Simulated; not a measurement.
# Simulated STM of Fe monolayer on Ag(111), started antiferromagnetic, part 3 of 4

What would an STM show on Fe monolayer on Ag(111), started antiferromagnetic at several biases?

Plane-wave DFT, PBE, built-in PAW (the session's first sound run).

So far, work function, upper face (eV): step 2 (relaxing the slab) 4.42.

In doubt: warnings of the run leave room for a lower electronic state, so energies may not be the lowest and differences between runs may mislead.

**3. Images and spectra (continued)**

Level of this step: plane-wave DFT, PBE, built-in PAW; Tersoff-Hamann images.

Spin density in the ca plane at fractional y = 0.000, with atoms of Ag and Fe within 0.2 Å of it.

Values in e/Å³, 8 rows by 16 columns, each cell a mean:
```
 0.0  0.0  0.0  0.0  0.0  0.0  0.0  0.0  0.4  1.9  0.1  0.0  0.0  0.0  0.0  0.0
 0.0  0.0  0.0  0.0  0.0  0.0  0.0  0.0  0.0  0.1  0.0  0.0  0.0  0.0  0.0  0.0
 0.0  0.0  0.0  0.0  0.0  0.0  0.0  0.0  0.0 -0.1  0.0  0.0  0.0  0.0  0.0  0.0
 0.0  0.0  0.0  0.0  0.0  0.0  0.0  0.0 -0.5 -2.2 -0.1  0.0  0.0  0.0  0.0  0.0
 0.0  0.0  0.0  0.0  0.0  0.0  0.0  0.0 -0.4 -1.9 -0.1  0.0  0.0  0.0  0.0  0.0
 0.0  0.0  0.0  0.0  0.0  0.0  0.0  0.0  0.0 -0.1  0.0  0.0  0.0  0.0  0.0  0.0
 0.0  0.0  0.0  0.0  0.0  0.0  0.0  0.0  0.0  0.1  0.0  0.0  0.0  0.0  0.0  0.0
 0.0  0.0  0.0  0.0  0.0  0.0  0.0  0.0  0.5  2.3  0.1  0.0  0.0  0.0  0.0  0.0
```
Columns run along c (16.0 Å, from fractional 0.33 to 0.94 of the cell), rows up along a (5.8 Å). Atoms in or near the plane, at fractional coordinates: Ag at (0.41, 0.00), Ag at (0.41, 0.50), Fe at (0.68, 0.98), Fe at (0.68, 0.48).

Band density in the ca plane at fractional y = 0.000, with atoms of Ag and Fe within 0.2 Å of it.

Ten steps, logarithmic in the rise over the least value, from '0' (0.00 Å⁻³) to '9' (0.30 Å⁻³), each cell a mean:
```
00001221000000000000002489731000000000000000
00000110000000000000001346521000000000000000
00000000000000000000001122210000000000000000
00000000000000000000000112110000000000000000
00000000000000000000001122211000000000000000
00000110000000000000001245321000000000000000
00001221000000000000001378741000000000000000
00001221000000000000002489841000000000000000
00000110000000000000001468631000000000000000
00000000000000000000001234321000000000000000
00000000000000000000000112210000000000000000
00000000000000000000001122110000000000000000
00000000000000000000001233211000000000000000
00000110000000000000001267531000000000000000
00001221000000000000001389842000000000000000
```
Columns run along c (16.0 Å, from fractional 0.33 to 0.94 of the cell), rows up along a (5.8 Å). Atoms in or near the plane, at fractional coordinates: Ag at (0.41, 0.00), Ag at (0.41, 0.50), Fe at (0.68, 0.98), Fe at (0.68, 0.48).

Band density in the ca plane at fractional y = 0.000, with atoms of Ag and Fe within 0.2 Å of it.

Values in units of 1e-1 Å⁻³, 8 rows by 16 columns, each cell a mean:
```
0.0 0.1 0.2 0.1 0.1 0.1 0.0 0.1 1.1 4.4 0.1 0.0 0.0 0.0 0.0 0.0
0.0 0.1 0.1 0.1 0.1 0.1 0.1 0.1 0.1 0.3 0.1 0.0 0.0 0.0 0.0 0.0
0.0 0.1 0.1 0.1 0.1 0.1 0.1 0.1 0.2 0.3 0.1 0.0 0.0 0.0 0.0 0.0
0.0 0.1 0.3 0.1 0.1 0.1 0.0 0.1 1.0 5.2 0.2 0.0 0.0 0.0 0.0 0.0
0.0 0.1 0.2 0.1 0.1 0.1 0.0 0.1 1.1 4.4 0.1 0.0 0.0 0.0 0.0 0.0
0.0 0.1 0.1 0.1 0.1 0.1 0.1 0.1 0.1 0.3 0.1 0.0 0.0 0.0 0.0 0.0
0.0 0.1 0.1 0.1 0.1 0.1 0.1 0.1 0.2 0.3 0.1 0.0 0.0 0.0 0.0 0.0
0.0 0.1 0.3 0.1 0.1 0.1 0.0 0.1 1.0 5.2 0.2 0.0 0.0 0.0 0.0 0.0
```
Columns run along c (16.0 Å, from fractional 0.33 to 0.94 of the cell), rows up along a (5.8 Å). Atoms in or near the plane, at fractional coordinates: Ag at (0.41, 0.00), Ag at (0.41, 0.50), Fe at (0.68, 0.98), Fe at (0.68, 0.48).

By hand: a state at energy E under a flat barrier decays with κ = 0.512 √(barrier in eV) Å⁻¹. For the window at +0.05 V the mean barrier is 4.40 − (+0.03) = 4.38 eV, so κ = 1.07 Å⁻¹ for states at the zone centre; the fit gives 1.08 Å⁻¹. The two agree.

Over the biases and setpoints the corrugation runs from 0.0034 to 0.056 Å.

**4. Varying the input**

A run with a changed input: it repeats the earlier run that gave the images with kpoints.mp_grid.grid from [12, 24, 1] to [3, 6, 1]; its output block differs too.

Contents of input.yaml:

```yaml
crystal:
  lattice:
    - [5.7841334701, 0.0, 0.0]
    - [1.4460333675, 2.504603262, 0.0]
    - [0.0, 0.0, 26.3184253813]
  atoms:
    - { symbol: Ag, position: [0.33333333, 0.66666667, 0.3229676501] }
    - { symbol: Ag, position: [0.83333333, 0.66666667, 0.3229676501] }
    - { symbol: Ag, position: [0.0, 0.0, 0.4126904419] }
    - { symbol: Ag, position: [0.5, 0.0, 0.4126904419] }
    - { symbol: Ag, position: [0.1656219178, 0.335622731, 0.50459947] }
    - { symbol: Ag, position: [0.6656219216, 0.3356227285, 0.504599472] }
    - { symbol: Ag, position: [0.3299941414, 0.6721328528, 0.5969232757] }
    - { symbol: Ag, position: [0.8299941454, 0.6721328452, 0.5969232806] }
    - { symbol: Fe, position: [-0.0174030398, 0.0200468517, 0.681006293], spin: 3.0 }
    - { symbol: Fe, position: [0.4825969369, 0.0200469025, 0.6810063088], spin: -3.0 }
magnetization:
  spin_polarized: true
kpoints:
  mp_grid: { grid: [3, 6, 1] }
hamiltonian:
  xc: pbe
scf:
  occupations: { method: fermi_dirac, width: 0.05 }
  convergence: { dr2_threshold: 1.0e-09 }
  n_extra_bands: 22
efield:
  axis: 3
  dipole_correction: true
  ramp_position: 0.97
  ramp_width: 0.06
output:
  band_densities: [{ e_range: [-0.4, 0] }, { e_range: [0, 0.4] }]
  write_potential: true
  write_density: true
  volumetric_format: npy
```

Started as:

```sh
$ dft run input.yaml --threads 4 --pin off --max-ram 12288MiB --backend cpu --events-out ev --progress --plain --runs-dir out
```

Numbers of over 12 decimals in the logs are rounded to 6 here.

Log:

```text
[...]
Crystal: 10 atoms, lattice volume = 381.274 Å³
Basis set: ecut = 420 eV, 7467 PW (Γ)
Bands: 114, of which v1, the nominal top of the filled ones, is band 92 counted from 1 (91 counted from 0)
Symmetry: 1 space group operations
k-points: 10 of 18 (time reversal used)
[...]
Starting moments: Σ|m| = 6 μB on 2 of 10 sites
[...]
SCF iter   1: F=—  HF=-69682.237059 eV  |F-HF|=—  |Δ(HF+E_count)|=         —  Δρ=2.67e-2 (↑2.67e-2 ↓2.67e-2)  dr2=5.74e1  dr2_m=7.20e-2  M=-0.000 μB ∫|m|=5.916 μB  β_m=0.30  ethr=3.10e-3  p=0.000 e·Å  D=6.06e-7 V/Å  ΔV_dip=-0.00 eV  dr2_dipole=2.44e1  V_vac-E_F(+/−)=5.03/5.03 eV  ⟨swp⟩=6.3  Hψ=8846  notcnv=0  defer=117
[...]
spin=Collinear: Resta preconditioning applied to the charge; magnetization (m = ρ↑ − ρ↓) channel mixes plain (no charge-response kernel on spin).
SCF iter   2: F=—  HF=-69687.387666 eV  |F-HF|=—  |Δ(HF+E_count)|=    5.15e0  Δρ=4.10e-2 (↑4.10e-2 ↓4.10e-2)  dr2=2.89e2  dr2_m=3.23e0  M=-0.000 μB ∫|m|=8.243 μB  β_m=0.10  ethr=3.10e-3  p=-0.441 e·Å  D=-2.09e-1 V/Å  ΔV_dip=5.51 eV  dr2_dipole=1.85e2  V_vac-E_F(+/−)=7.84/2.33 eV  ⟨swp⟩=2.4  Hψ=3856  notcnv=0  defer=210  recentre
[...]
SCF iter  21: F=-69680.844368 eV  HF=-69680.844368 eV  |F-HF|=3.49e-10  |Δ(HF+E_count)|=  6.40e-10  Δρ=3.02e-7 (↑2.48e-7 ↓3.02e-7)  dr2=5.40e-10  dr2_m=1.16e-10  M=0.000 μB ∫|m|=6.662 μB  ethr=1.00e-12  p=0.003 e·Å  D=1.58e-3 V/Å  ΔV_dip=-0.04 eV  dr2_dipole=9.87e-14  V_vac-E_F(+/−)=4.41/4.45 eV  ⟨swp⟩=11.6  Hψ=9562  notcnv=0
SCF 1 converged in 21 iterations: F = -69680.844368 eV  dr2 = 5.40e-10
[...]
SCF converged after 21 iterations
Magnetization: 0.0000 μB (92.0000 up, 92.0000 down)
Absolute magnetization: 6.6679 μB (∫|ρ↑−ρ↓|, with the PAW one-centre terms)
[...]
Per-site moments (μB) at R_I (Å): [(0.00222028, 1.192978), (-0.00222026, 1.192978), (0.00417959, 1.192978), (-0.00417958, 1.192978), (-0.000530896, 1.192978), (0.000530847, 1.192978), (-0.010165, 1.134795), (0.010165, 1.134795), (3.068265, 1.134795), (-3.068260, 1.134795)]
Free energy (F): -69680.844368 eV
[...]
Internal energy: -69680.769843 eV  (E = F + TS)
E sigma→0 (E₀):  -69680.807105 eV
Entropy (-TS):   -0.074526 eV (-7.453 meV/atom)
Fermi energy:    4.863824 eV
Dipole field:    D = 0.001578 V/Å  (p = 0.003324 e·Å, saw-weighted, corrected)
Work function:   Φ+ = 4.4076 eV   Φ− = 4.4491 eV
[...]
--- Band table (eV; the first three rows and the last of 20) ---
  k-point 0 ↑: bands = [... 88 lower, 2.7926, 3.9163, 4.1759, 4.5884, 4.8683, 5.0398, 5.2480, 5.6140, ... 18 higher]
  k-point 1 ↑: bands = [... 88 lower, 3.2005, 4.0271, 4.4960, 4.6585, 4.8114, 4.9493, 5.2717, 5.5175, ... 18 higher]
  k-point 2 ↑: bands = [... 88 lower, 3.9819, 4.5919, 4.6785, 4.9035, 5.1220, 5.2199, 5.5453, 5.6613, ... 18 higher]
  k-point 9 ↓: bands = [... 88 lower, 2.5283, 2.9818, 3.0970, 4.2124, 4.2413, 4.8305, 5.1384, 5.2778, ... 18 higher]
--- Band densities, each state counted as filled ---
  window                                       electrons  max residual (eV)  cut levels
  e_range: [-0.4, 0]                 1.944444 + 1.944444             1.1e-6           0
  e_range: [0, 0.4]                  1.611111 + 1.611111             3.1e-6           0
```

It took 66 s on 4 threads of Arm Neoverse V1, shared host; peak memory 1.7 GiB.

```
                                                   quantity  this run  earlier run  difference
                             work function, upper face (eV)     4.408        4.402      0.0058
                             work function, lower face (eV)     4.449        4.447      0.0016
                              dipole along the normal (e·Å)  0.003324     0.003663     -3.4e-4
                             decay constant at -0.4 V (Å⁻¹)     1.140        1.156      -0.016
               corrugation at -0.4 V, setpoint from 3 Å (Å)   0.04379      0.05590      -0.012
corrugation at -0.4 V, setpoint from 3 Å, polarised tip (Å)    0.1053       0.1124     -0.0071
                             decay constant at +0.4 V (Å⁻¹)     1.033        1.047      -0.014
               corrugation at +0.4 V, setpoint from 3 Å (Å)   0.02779      0.03618     -0.0084
```

What moves beyond 0.01 in its unit (for the dipole 0.5 % and 5e-5 e·Å, for corrugations under 0.1 Å a tenth of their size): dipole along the normal (-0.000339 e·Å), corrugation at +0.4 V, setpoint from 3 Å (-0.00839 Å), corrugation at -0.4 V, setpoint from 3 Å (-0.0121 Å), decay constant at -0.4 V (-0.0161 Å⁻¹) and decay constant at +0.4 V (-0.0138 Å⁻¹).

The change shows in the results, which are not taken further.

**5. The same run with other settings**

Another changed input: it repeats the earlier run that gave the images with scf.mixing.preconditioner to local_kerker, accuracy to medium, scf.mixing.algorithm to anderson, scf.mixing.beta to 0.5 and scf.mixing.ndim to 16; its output block differs too.

input.yaml, as its differences from that of step 4:

```diff
@@ -19,3 +19,3 @@
 kpoints:
-  mp_grid: { grid: [3, 6, 1] }
+  mp_grid: { grid: [12, 24, 1] }
 hamiltonian:
@@ -26,2 +26,7 @@
   n_extra_bands: 22
+  mixing:
+    preconditioner: local_kerker
+    algorithm: anderson
+    beta: 0.5
+    ndim: 16
 efield:
@@ -36 +41,2 @@
   volumetric_format: npy
+accuracy: medium
```

Log:

```text
[...]
Crystal: 10 atoms, lattice volume = 381.274 Å³
Basis set: ecut = 420 eV, 7467 PW (Γ)
Bands: 114, of which v1, the nominal top of the filled ones, is band 92 counted from 1 (91 counted from 0)
Symmetry: 1 space group operations
k-points: 146 of 288 (time reversal used)
[...]
Starting moments: Σ|m| = 6 μB on 2 of 10 sites
[...]
spin=Collinear: local-Kerker preconditioning applied to the charge; magnetization (m = ρ↑ − ρ↓) channel mixes plain (no charge-response kernel on spin).
SCF iter   1: F=—  HF=-69682.313964 eV  |F-HF|=—  |Δ(HF+E_count)|=         —  Δρ=2.53e-2 (↑2.53e-2 ↓2.53e-2)  dr2=2.44e1  dr2_m=3.44e-1  M=-0.000 μB ∫|m|=6.519 μB  β_m=0.50  ethr=3.10e-3  p=0.000 e·Å  D=6.06e-7 V/Å  ΔV_dip=-0.00 eV  dr2_dipole=8.14e0  V_vac-E_F(+/−)=4.96/4.96 eV  ⟨swp⟩=6.3  Hψ=130834  notcnv=0  defer=1639
[...]
SCF iter  39: F=-69681.089044 eV  HF=-69681.089044 eV  |F-HF|=1.16e-10  |Δ(HF+E_count)|=   1.85e-9  Δρ=2.64e-7 (↑1.75e-7 ↓2.64e-7)  dr2=8.02e-10  dr2_m=6.06e-11  M=-0.000 μB ∫|m|=6.635 μB  ethr=1.00e-12  p=0.004 e·Å  D=1.74e-3 V/Å  ΔV_dip=-0.05 eV  dr2_dipole=2.36e-10  V_vac-E_F(+/−)=4.40/4.45 eV  ⟨swp⟩=16.6  Hψ=172345  notcnv=0
SCF 1 converged in 39 iterations: F = -69681.089044 eV  dr2 = 8.02e-10
[...]
this state was not tested for a lower state beside it, because the mixer in use, unlike msr1, does not test its closes by its own steps (another_mixer; see scf.mixing.algorithm and scf.lower_state_search)
SCF converged after 39 iterations
Magnetization: -0.0000 μB (92.0000 up, 92.0000 down)
Absolute magnetization: 6.6401 μB (∫|ρ↑−ρ↓|, with the PAW one-centre terms)
[...]
Per-site moments (μB) at R_I (Å): [(0.000568479, 1.192978), (-0.000568488, 1.192978), (0.00222717, 1.192978), (-0.00222719, 1.192978), (0.00171711, 1.192978), (-0.0017171, 1.192978), (-0.011130, 1.134795), (0.011130, 1.134795), (3.066942, 1.134795), (-3.066949, 1.134795)]
Free energy (F): -69681.089044 eV
[...]
Internal energy: -69681.020880 eV  (E = F + TS)
E sigma→0 (E₀):  -69681.054962 eV
Entropy (-TS):   -0.068164 eV (-6.816 meV/atom)
Fermi energy:    4.873811 eV
Dipole field:    D = 0.001725 V/Å  (p = 0.003635 e·Å, saw-weighted, corrected)
Work function:   Φ+ = 4.4019 eV   Φ− = 4.4473 eV
[...]
--- Band table (eV; the first three rows and the last of 292) ---
  k-point 0 ↑: bands = [... 88 lower, 2.8175, 3.9314, 4.1827, 4.5870, 4.8690, 5.0300, 5.2290, 5.5636, ... 18 higher]
  k-point 1 ↑: bands = [... 88 lower, 2.7928, 3.9750, 4.1828, 4.5827, 4.9022, 5.0607, 5.1801, 5.4509, ... 18 higher]
  k-point 2 ↑: bands = [... 88 lower, 2.7332, 4.0550, 4.2102, 4.5792, 4.9296, 5.0480, 5.1682, 5.3540, ... 18 higher]
  k-point 145 ↓: bands = [... 88 lower, 4.5074, 4.6256, 4.9418, 5.0698, 5.3611, 5.7964, 5.8762, 6.6907, ... 18 higher]
--- Band densities, each state counted as filled ---
  window                                       electrons  max residual (eV)  cut levels
  e_range: [-0.4, 0]                 1.520833 + 1.520833             2.9e-6           0
  e_range: [0, 0.4]                  1.621528 + 1.621528             5.8e-6           0
```

Run time: 32 min. Hardware: 4 threads; peak memory 11 GiB.

Numbers from this step:

* dipole along the normal: 0.003635 e·Å
* step between the vacuum levels: -0.04537 eV

Tip height over the top atom over a1 and a2. Constant current at the density 1.943e-04 e/Å^3, sample bias -0.4 V.

Ten even steps from '_' (2.965 Å) to '@' (3.021 Å):
```
..::==**####**==::....::==**####**==::..
::--==**####**++--::::--==**####**++--::
----==**##%%##**++------==**##%%##**++--
====++**##%%%%##**++====++**##%%%%##**++
**++++**##%%%%%%##****++++**##%%%%%%##**
##******##%%%%@@%%%%##******##%%%%@@%%%%
%%########%%%%@@@@@@%%########%%%%@@@@@@
@@%%########%%@@@@@@@@%%########%%@@@@@@
@@@@%%########%%@@@@@@@@%%########%%@@@@
@@@@%%%%##****##%%@@@@@@%%%%##****##%%@@
@@@@@@%%****++**##%%@@@@@@%%****++**##%%
@@@@@@%%**++++++**%%@@@@@@%%**++++++**%%
%%@@@@%%**++====++**%%@@@@%%**++====++**
##%%%%%%**==--::--++##%%%%%%**==--::--++
++##%%%%**==::..::--++##%%%%**==::..::--
==**####**==::....::==**####**==::....::
--++####**++::..__..--++####**++::..__..
::==**####++--..____::==**####++--..____
..--++**##**==..____..--++**##**==..____
..--++**##**++--..__..--++**##**++--..__
```
Columns: a1 from 0 to 0.95; rows upwards: a2 from 0 to 0.95.

[end of part 3 of 4]

[Logs are printed without paths, hosts, clocks, repeated set-up lines and the standing remarks that a program may print on its own settings, such as how far it seeks lower states.]

[Hosts, paths, dates, database ids (printed as entryN), source tags and the programs' standing remarks are cut or masked in the printed files.]
